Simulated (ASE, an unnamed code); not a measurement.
## Finding the fault: h-BN/fluorographene heterobilayer (74 atoms)

Program: the unnamed code. The cell: 13 B, 13 N, 24 C and 24 F.

File input.yaml:

```yaml
crystal:
  lattice:
    - [9.0175, 0.0, 0.0]
    - [-4.50875, 7.80938, 0.0]
    - [0.0, 0.0, 22.34]
  atoms:
    - { symbol: B, position: [0.25792, 0.89743, 0.35764] }
    - { symbol: "N", position: [0.20633, 0.71989, 0.35844] }
    - { symbol: B, position: [0.3332, 0.66643, 0.35788] }
    - { symbol: "N", position: [0.28227, 0.48676, 0.35821] }
    - { symbol: B, position: [0.56458, 0.97309, 0.35875] }
    - { symbol: "N", position: [0.51202, 0.79188, 0.35795] }
    - { symbol: B, position: [0.17956, 0.12898, 0.3583] }
    - { symbol: "N", position: [0.12801, 0.94886, 0.35743] }
    - { symbol: B, position: [0.41032, 0.43671, 0.35823] }
    - { symbol: "N", position: [0.35767, 0.25533, 0.35805] }
    - { symbol: B, position: [0.6424, 0.74254, 0.35811] }
    - { symbol: "N", position: [0.59018, 0.56497, 0.35727] }
    - { symbol: B, position: [0.87228, 0.05303, 0.35715] }
    - { symbol: "N", position: [0.82028, 0.87124, 0.35808] }
    - { symbol: B, position: [0.48796, 0.20577, 0.35796] }
    - { symbol: "N", position: [0.43566, 0.02557, 0.35786] }
    - { symbol: B, position: [0.71921, 0.51313, 0.35853] }
    - { symbol: "N", position: [0.66755, 0.33359, 0.3583] }
    [... 50 atom lines left out ...]
    - { symbol: F, position: [0.60652, 0.88679, 0.64178] }
    - { symbol: F, position: [0.60836, 0.72173, 0.49681] }
    - { symbol: C, position: [0.60617, 0.38471, 0.58087] }
    - { symbol: C, position: [0.60909, 0.21974, 0.55786] }
    - { symbol: F, position: [0.6073, 0.38836, 0.6421] }
    - { symbol: F, position: [0.6083, 0.22061, 0.497] }
kpoints:
  mp_grid: { grid: [2, 2, 1] }
hamiltonian:
  xc: pbe
  dispersion: d4
scf:
  occupations: { method: fermi_dirac, width: 0.05 }
  eigensolver: { kind: { support_functions: { accuracy: medium, radius: 2.97 } } }
  mixing: { beta: 0.2 }
  max_iter: 150
output:
  forces: true
  eigenvalues: true
```

Command:

```bash
$ dft run input.yaml --threads 4 --pin off --max-ram 8192MiB --backend cpu --events-out ev --progress --plain --runs-dir out
```

Output:

```text
Warning: scf.eigensolver.kind.support_functions: disabling space-group detection — the functions' gradient is summed over unrotated k-points, so no spatial operation reduces the k-mesh or symmetrises the density; time reversal is kept, so that k and −k are solved as one point where they differ and the mesh holds both, and exact exchange and, on two spinor components, a DFT+U term hold to it where the run has them: [...]
Warning: basis.ecutwfc = 631 eV, auto-derived: no grid that the accuracy of the support functions lays serves the files at the lower one that their records recommend; a deck with other species or settings can derive another value
settings of this run that can trade accuracy for cost: scf.eigensolver.kind.support_functions [...]
Engine: dft, x86_64-unknown-linux-gnu
Pseudopotentials: kind: paw
Pseudopotential: B, paw, valence charge 3, recommended cutoff 420 eV (normal), B.paw
Pseudopotential: N, paw, valence charge 5, recommended cutoff 420 eV (normal), N.paw
Pseudopotential: C, paw, valence charge 4, recommended cutoff 420 eV (normal), C.paw
Pseudopotential: F, paw, valence charge 7, recommended cutoff 420 eV (normal), F.paw
[... 5 lines on functional and potentials left out ...]
Error: SCF: the radius of support functions is under 3.32 Å, the least for these sites at the functions' level (scf.eigensolver.kind.support_functions.accuracy). Use scf.eigensolver.kind: auto, or type scf.eigensolver.kind.support_functions.radius at least as long, [...]
```

Wall time 3.6 s (4 threads of Intel Xeon 6975P-C (Granite Rapids), shared host); peak memory 0.51 GiB.

**Question.** What is wrong with this input, and how is it mended?

A radius under the least that the level allows: support_functions.radius = 2.97.

The fix is to use a longer radius.

The run ended with an error.

[Logs are printed without paths, hosts, clocks, repeated set-up lines and the standing remarks that a program may print on its own settings, such as how far it seeks lower states.]

[Hosts, paths, dates, database ids (printed as entryN), source tags and the programs' standing remarks are cut or masked in the printed files.]
